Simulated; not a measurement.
Consider TeWSe (2H monolayer (Janus)).

The cell holds 3 atoms: 1 W, 1 Se and 1 Te. Its edges and angles: a = 3.381 Å, b = 3.381 Å, c = 30.200 Å, α = 90.0°, β = 90.0°, γ = 120.0°. Vacuum lies along c.

```
W Se Te
1.0
     3.38144    0.00000    0.00000
    -1.69072    2.92841    0.00000
     0.00000    0.00000   30.20000
W Se Te
1 1 1
Direct
  0.33333 0.66667 0.50414
  0.66667 0.33333 0.55772
  0.66667 0.33333 0.44228
```

The structure was relaxed with PBEsol. The runs that relaxed it are not among those shown. Spin-orbit coupling is left out unless a run names it.

Gaps computed with an electronic-structure code without a self-energy: PBEsol 1.50 eV, PBEsol+SOC 1.16 eV and PBE0 2.62 eV.

Question: Estimate the G0W0@PBEsol gap with 6×6×1 mesh, 579 empty bands, screening to 90 eV, PAW set soft_1 files.

About 2.09 eV: on its mesh the run moves the gap from 1.50 eV by +0.59 eV. A band edge moves to another state on the way. Among the scalar-relativistic levels given, PBE0 is nearest (+0.53 eV). Spin-orbit coupling is not in that value; its −0.33 eV at the PBEsol level would bring it to about 1.75 eV. Bands and cutoff are finite, so the gap is not at the basis limit. The miss can reach some tenths of an eV and take either sign; the mesh is an error of its own. The mesh in the plane is coarse for a sheet; gap and any exciton binding can still move on denser ones. The many-body steps are scalar-relativistic: spin-orbit coupling is not in them.

Wall times in the study that this comes from, which may hold more runs than are used here (TeWSe, 3 atoms, cutoff 420 eV), all on 4 threads of Arm Neoverse V1, shared host:

| run | level | k-mesh | empty bands | screening cutoff | frequencies | wall time |
| --- | --- | --- | --- | --- | --- | --- |
| SCF and bands | PBEsol | 6×6×1 | – | – | – | 5.3 s |
| G0W0 | PBEsol | 6×6×1 | 579 | 90 eV | contour deformation | 8.9 min |
| SCF and bands | PBEsol, spin-orbit | 9×9×1 | – | – | – | 43 s |
| SCF and bands | PBE0 | 6×6×1 | – | – | – | 78 s |

[Paths, hosts, dates, memory and timing lines, banners, echoed tables and standing remarks are left out of the program output.]

[Logs are printed without paths, hosts, clocks, repeated set-up lines and the standing remarks that a program may print on its own settings, such as how far it seeks lower states.]

[Runs of the session that timed out or met a known fault of the program may be left out.]

[Cells called generated may have been cut or substituted from an entry of the Crystallography Open Database or the Materials Project.]

[Hosts, paths, dates, database ids (printed as entryN), source tags and the programs' standing remarks are cut or masked in the printed files.]
